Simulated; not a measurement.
**Germanene monolayer in a perpendicular field**

Wanted: the out-of-plane response of the germanene monolayer. A positive field points along +c.

Main program and level: unnamed code; plane-wave DFT, PBE-D3(BJ), built-in PAW (set soft_1); PAW set soft_1.

This is a report of a sequence of runs, with most program output left out.

## 1. The structure

The cell holds 2 atoms: 2 Ge. Its edges and angles: a = 4.060 Å, b = 4.060 Å, c = 32.390 Å, α = 90.0°, β = 90.0°, γ = 120.0°. Vacuum lies along c.

## 2. Relaxing the slab

The starting cell is a guess, so the in-plane lattice and the atoms are relaxed first, with the slab cut off from its images along the normal.

input.yaml

```yaml
crystal:
  lattice:
    - [4.06, 0.0, 0.0]
    - [-2.03, 3.5160631394, 0.0]
    - [0.0, 0.0, 32.3899999992]
  atoms:
    - { symbol: Ge, position: [0.6666666667, 0.3333333333, 0.4893485644] }
    - { symbol: Ge, position: [0.3333333333, 0.6666666667, 0.5106514356] }
  periodic: [true, true, false]
kpoints:
  mp_grid: { grid: [12, 12, 1] }
hamiltonian:
  xc: pbe
  dispersion: d3bj
  pseudopotentials: { kind: paw, paw: { folder: soft_1 } }
scf:
  occupations: { method: fermi_dirac, width: 0.05 }
  convergence: { dr2_threshold: 1.0e-09 }
relax:
  f_tol: 0.004
  max_steps: 90
  cell: {}
output:
  write_potential: true
  write_density: true
  volumetric_format: npy
```

Command:

```console
dft run input.yaml --threads 2 --pin off --max-ram 3072MiB --backend cpu --events-out ev --progress --plain --runs-dir out
```

It took 21 s on 2 threads of Arm Neoverse V1, shared host; peak memory 0.64 GiB.

Relaxation path:

| step | energy less that of the first step (eV) | largest force component (eV/Å) | volume (Å³) |
| --- | --- | --- | --- |
| 1 | 0.0000 | 0.0643 | 462.37 |
| 2 | -0.0043 | 0.0410 | 457.90 |
| 3 | -0.0058 | 0.0124 | 453.51 |
| 4 | -0.0058 | 0.0021 | 453.61 |
| 5* | -0.0057 | 0.0021 | 453.61 |

Relaxation steps marked * repeat the geometry before them on a plane-wave basis chosen anew for their cell, so energy and pressure can jump there.

Forces are held to the 12 operations that the run works with; a distortion that breaks them can't arise in this run.

| cell as run | before | after | change |
| --- | --- | --- | --- |
| a (Å) | 4.060 | 4.021 | -1.0 % |
| b (Å) | 4.060 | 4.021 | -1.0 % |

The relaxed structure:

```xyz
2
Lattice="4.0213 0.0000 0.0000 -2.0107 3.4826 0.0000 0.0000 0.0000 32.3900" Properties=species:S:1:pos:R:3
Ge    2.0107    1.1609   15.8520
Ge    0.0000    2.3217   16.5380
```

Numbers from this step:

| Quantity | Value |
| --- | --- |
| energy at zero smearing | -8589.3305 eV |

The lattice constant a goes from 4.060 to 4.021 Å.

## 3. Atoms held, field 0

A sawtooth potential applies the field, turning back in the middle of the vacuum. With the dipole correction the typed value is the field outside the slab. The induced dipole is small, so the SCF threshold is tight.

The cell differs from the one that the last finished run ended in (c 32.390 → 18.686 Å).

input.yaml

```yaml
crystal:
  lattice:
    - [4.0213476815, 0.0, 0.0]
    - [-2.0106738408, 3.4825892496, 0.0]
    - [0.0, 0.0, 18.6859063181]
  atoms:
    - { symbol: Ge, position: [0.6666666667, 0.3333333333, 0.4816464263] }
    - { symbol: Ge, position: [0.3333333333, 0.6666666667, 0.5183535737] }
kpoints:
  mp_grid: { grid: [12, 12, 1] }
  band_path:
    path: [[0, 0, 0], [0.5, 0, 0], [0.33333333, 0.33333333, 0], [0, 0, 0]]
    npoints: 16
hamiltonian:
  xc: pbe
  dispersion: d3bj
  pseudopotentials: { kind: paw, paw: { folder: soft_1 } }
scf:
  occupations: { method: fermi_dirac, width: 0.02585 }
  convergence: { dr2_threshold: 1.0e-10 }
efield:
  axis: 3
  dipole_correction: true
  ramp_position: 0.97
  ramp_width: 0.06
  amplitude: 0
output:
  dos: { projected: true, e_range: [-6, 5] }
  write_potential: true
  write_density: true
  volumetric_format: npy
  elf: true
```

Run time: 9 s. Hardware: 2 threads; peak memory 0.44 GiB; 18 s of CPU time.

This step gave:

```
energy at zero smearing   : -8589.3306 eV
work function, upper face : 4.465 eV
dipole along the normal   : -1.28e-6 e·Å
```

Running mean over a fixed 2.5 Å (it still follows the layers) of the planar mean; the ramp of the sawtooth is left out. Table of electron's electrostatic potential energy less the Fermi level by z:

| z (Å) | electron's electrostatic potential energy less the Fermi level (eV) |
| --- | --- |
| 2.84 | 4.47 |
| 3.29 | 4.47 |
| 3.74 | 4.47 |
| 4.19 | 4.46 |
| 4.63 | 4.46 |
| 5.08 | 4.46 |
| 5.53 | 4.45 |
| 5.98 | 4.42 |
| 6.43 | 4.31 |
| 6.88 | 3.96 |
| 7.32 | 2.96 |
| 7.77 | 1.27 |
| 8.22 | -0.902 |
| 8.67 | -2.77 |
| 9.12 | -3.85 |
| 9.57 | -3.85 |
| 10.02 | -2.77 |
| 10.46 | -0.902 |
| 10.91 | 1.27 |
| 11.36 | 2.96 |
| 11.81 | 3.96 |
| 12.26 | 4.31 |
| 12.71 | 4.42 |
| 13.15 | 4.45 |
| 13.60 | 4.46 |
| 14.05 | 4.46 |
| 14.50 | 4.46 |
| 14.95 | 4.47 |
| 15.40 | 4.47 |
| 15.85 | 4.47 |

The density of states has structure finer than the step of the table below, so its rows give means over 0.25 eV, whole bins alone (the curve runs from -6 to 1.99 eV). Peaks (eV: height): -3.570: 1.91, -2.110: 5.80, -1.530: 2.11, 0.750: 3.15.

Density of states against energy, zero at the Fermi level; means over each step:

| energy (eV) | density of states (states/eV a cell) |
| --- | --- |
| -5.75 | 0.377 |
| -5.50 | 0.349 |
| -5.25 | 0.316 |
| -5.00 | 0.301 |
| -4.75 | 0.289 |
| -4.50 | 0.286 |
| -4.25 | 0.280 |
| -4.00 | 0.284 |
| -3.75 | 0.520 |
| -3.50 | 0.780 |
| -3.25 | 0.554 |
| -3.00 | 0.613 |
| -2.75 | 0.652 |
| -2.50 | 0.756 |
| -2.25 | 1.57 |
| -2.00 | 2.67 |
| -1.75 | 1.52 |
| -1.50 | 1.97 |
| -1.25 | 1.79 |
| -1.00 | 1.56 |
| -0.75 | 1.01 |
| -0.50 | 0.587 |
| -0.25 | 0.151 |
| 0.00 | 0.0407 |
| 0.25 | 0.168 |
| 0.50 | 0.555 |
| 0.75 | 1.57 |
| 1.00 | 1.02 |
| 1.25 | 0.922 |
| 1.50 | 0.881 |
| 1.75 | 1.16 |

Projected DOS per atom over height of the atomic layer and energy from the Fermi level. Layers: Ge Ge from below.

Ten even steps from '_' (0.03 states/eV) to '@' (1.13 states/eV), each cell a mean:
```
++++
----
====
++++
....
____
....
====
####
%%%%
****
@@@@
----
::::
::::
::::
....
....
....
....
....
....
```
Columns: height of the atomic layer (Å) from 9 to 9.69; rows upwards: energy from the Fermi level (eV) from -5.96 to 1.96.

Electronic bands along the path, in eV, zero at the Fermi level:

| point | band 12 | band 13 | band 14 | band 15 | band 16 | band 17 | band 18 |
| --- | --- | --- | --- | --- | --- | --- | --- |
| Γ | -3.53 | -0.43 | -0.43 | 0.60 | 2.30 | 3.91 | 3.91 |
| halfway | -4.91 | -2.13 | -1.37 | 1.80 | 2.40 | 4.45 | 5.01 |
| M | -7.40 | -1.99 | -1.17 | 0.69 | 1.68 | 5.46 | 6.35 |
| halfway | -7.55 | -3.09 | -0.73 | 0.58 | 3.40 | 5.00 | 6.15 |
| K | -8.24 | -3.74 | 0.00 | 0.00 | 4.41 | 6.34 | 6.34 |
| halfway | -5.32 | -2.10 | -1.93 | 2.09 | 3.42 | 3.88 | 5.09 |
| Γ | -3.53 | -0.43 | -0.43 | 0.60 | 2.30 | 3.91 | 3.91 |

Electrostatic potential energy in the ca plane at fractional y = 0.333, with atoms of Ge within 0.2 Å of it. With pseudopotentials it is smooth inside the atoms' cores, unlike the true potential.

Ten even steps from '0' (-20 eV) to '9' (2 eV), each cell a mean:
```
99999999999999999997545789999999999999999999
99999999999999999984000489999999999999999999
99999999999999999971000279999999999999999999
99999999999999999972000279999999999999999999
99999999999999999985102689999999999999999999
99999999999999999998766789999999999999999999
99999999999999999999887789999999999999999999
99999999999999999999887789999999999999999999
99999999999999999999877789999999999999999999
```
Columns run along c (18.7 Å; values clipped at the 3rd and 97th percentile), rows up along a (4.0 Å). Atoms in or near the plane, at fractional coordinates: Ge at (0.48, 0.67).

Valence density in the ca plane at fractional y = 0.333, with atoms of Ge within 0.2 Å of it. It is the smooth field of the valence electrons, not physical close to the nuclei.

Ten steps, logarithmic in the rise over the least value, from '0' (0 e/Å³) to '9' (33 e/Å³), each cell a mean:
```
00000000000000000000111100000000000000000000
00000000000000000001453100000000000000000000
00000000000000000002796100000000000000000000
00000000000000000002685100000000000000000000
00000000000000000001232100000000000000000000
00000000000000000000111100000000000000000000
00000000000000000000001100000000000000000000
00000000000000000000001100000000000000000000
00000000000000000000011100000000000000000000
```
Columns run along c (18.7 Å), rows up along a (4.0 Å). Atoms in or near the plane, at fractional coordinates: Ge at (0.48, 0.67).

ELF in the ca plane at fractional y = 0.333, with atoms of Ge within 0.2 Å of it. It is the smooth field of the valence electrons, not physical close to the nuclei.

Values, 5 rows by 16 columns, each cell a mean:
```
0.00 0.00 0.00 0.00 0.00 0.07 0.48 0.52 0.49 0.23 0.03 0.00 0.00 0.00 0.00 0.00
0.00 0.00 0.00 0.00 0.00 0.14 0.60 0.36 0.30 0.18 0.02 0.00 0.00 0.00 0.00 0.00
0.00 0.00 0.00 0.00 0.00 0.08 0.51 0.49 0.47 0.22 0.03 0.00 0.00 0.00 0.00 0.00
0.00 0.00 0.00 0.00 0.00 0.01 0.17 0.43 0.53 0.35 0.04 0.00 0.00 0.00 0.00 0.00
0.00 0.00 0.00 0.00 0.00 0.01 0.14 0.40 0.52 0.36 0.04 0.00 0.00 0.00 0.00 0.00
```
Columns run along c (18.7 Å), rows up along a (4.0 Å). Atoms in or near the plane, at fractional coordinates: Ge at (0.48, 0.67).

The work function of the upper face is 4.47 eV.

## 4. Atoms held, field 0.1 V/Å

input.yaml: that of step 3 with these lines changed.

```diff
@@ -23,7 +23,6 @@
   dipole_correction: true
-  ramp_position: 0.97
-  ramp_width: 0.06
-  amplitude: 0
+  ramp_position: 0.9411
+  ramp_width: 0.1177
+  amplitude: 0.1
 output:
-  dos: { projected: true, e_range: [-6, 5] }
   write_potential: true
@@ -31,2 +30 @@
   volumetric_format: npy
-  elf: true
```

Elapsed: 9 s, on 2 threads; peak memory 0.41 GiB.

The dipole is 0.0266 e·Å.

## 5. Atoms held, field -0.1 V/Å

input.yaml: that of step 4 with these lines changed.

```diff
@@ -25,3 +25,3 @@
   ramp_width: 0.1177
-  amplitude: 0.1
+  amplitude: -0.1
 output:
```

Run time: 9.1 s. Hardware: 2 threads; peak memory 0.41 GiB; 18 s of CPU time.

The dipole is -0.0266 e·Å.

## 6. Response, atoms held

This step: plane-wave DFT, PBE-D3(BJ), built-in PAW (set soft_1); response to a field along the normal, atoms held; PAW set soft_1.

The dipoles give the slope, and the difference of two potentials shows where the field is screened.

This step gave:

```
equivalent conductor thickness p/(ε₀AE) : 3.433 Å
distance between the outer atoms        : 0.6859 Å
```

Dipole of the cell against applied field:

| applied field (V/Å) | dipole of the cell (e·Å) |
| --- | --- |
| -0.1000 | -0.0266 |
| 0.0000 | -1.3e-6 |
| 0.1000 | 0.0266 |

Local field over the applied field, running mean. From the potentials at -0.1 and 0.1 V/Å; running mean over 2.5 Å. Local field over applied field against z:

z (Å), local field over applied field and a bar:
```
     4.04      0.999 ##############################
     4.34      0.998 ##############################
     4.63      0.997 ##############################
     4.93      0.994 ##############################
     5.23      0.988 ##############################
     5.53      0.978 #############################
     5.83      0.961 #############################
     5.98      0.948 ############################
     6.28      0.911 ###########################
     6.58      0.854 #########################
     6.88      0.773 #######################
     7.18      0.670 ###################
     7.47      0.556 ################
     7.77      0.446 ############
     8.07      0.345 #########
     8.37      0.252 ######
     8.67      0.168 ###
     8.97      0.100 #
     9.27      0.066 
     9.42      0.066 
     9.72      0.100 #
    10.02      0.168 ###
    10.31      0.252 ######
    10.61      0.345 #########
    10.91      0.446 ############
    11.21      0.556 ################
    11.51      0.670 ###################
    11.81      0.773 #######################
    12.11      0.854 #########################
    12.41      0.911 ###########################
    12.71      0.948 ############################
    12.86      0.961 #############################
    13.15      0.978 #############################
    13.45      0.988 ##############################
    13.75      0.994 ##############################
    14.05      0.997 ##############################
    14.35      0.998 ##############################
    14.65      0.999 ##############################
```

Electrons, planar mean, per unit field. Table of induced electron density by z:

| z (Å) | induced electron density (e/Å³ per V/Å) |
| --- | --- |
| 4.5 | 1.1e-5 |
| 5.0 | 3.4e-5 |
| 5.5 | 9.8e-5 |
| 6.0 | 2.7e-4 |
| 6.5 | 6.9e-4 |
| 7.0 | 0.00159 |
| 7.5 | 0.00309 |
| 8.0 | 0.00391 |
| 8.5 | 0.00127 |
| 9.0 | -7.6e-4 |
| 9.5 | 4.3e-4 |
| 10.0 | 6.4e-5 |
| 10.5 | -0.00342 |
| 11.0 | -0.00362 |
| 11.5 | -0.00210 |
| 12.0 | -9.5e-4 |
| 12.5 | -3.8e-4 |
| 13.0 | -1.4e-4 |
| 13.5 | -5.0e-5 |
| 14.0 | -1.7e-5 |
| 14.5 | -5.2e-6 |

By hand: between -0.1 and 0.1 V/Å the dipole changes by 0.05315 e·Å, a slope of 0.2657 e·Å²/V. A perfect conductor of thickness t has p = ε₀AEt, so t = 180.95 × 0.2657 / 14.005 = 3.43 Å (e/ε₀ = 180.95 V·Å, A in Å²).

The induced dipole is that of a conductor 3.43 Å thick.

## 7. Results

- gap without field: none
- work function, upper face: 4.47 eV
- equivalent conductor thickness, atoms held: 3.43 Å

The induced dipole equals that of a perfect conductor 3.43 Å thick, while the outer atoms lie 0.69 Å apart. There is no gap over 0.03 eV, with or without the field. Spin-orbit coupling is left out.

[Logs are printed without paths, hosts, clocks, repeated set-up lines and the standing remarks that a program may print on its own settings, such as how far it seeks lower states.]

[Hosts, paths, dates, database ids (printed as entryN), source tags and the programs' standing remarks are cut or masked in the printed files.]

[Maps of the electrostatic potential energy from the program leave out the sawtooth potential of an applied field or a dipole correction, so their vacuum need not be flat; planar profiles and work functions include it.]
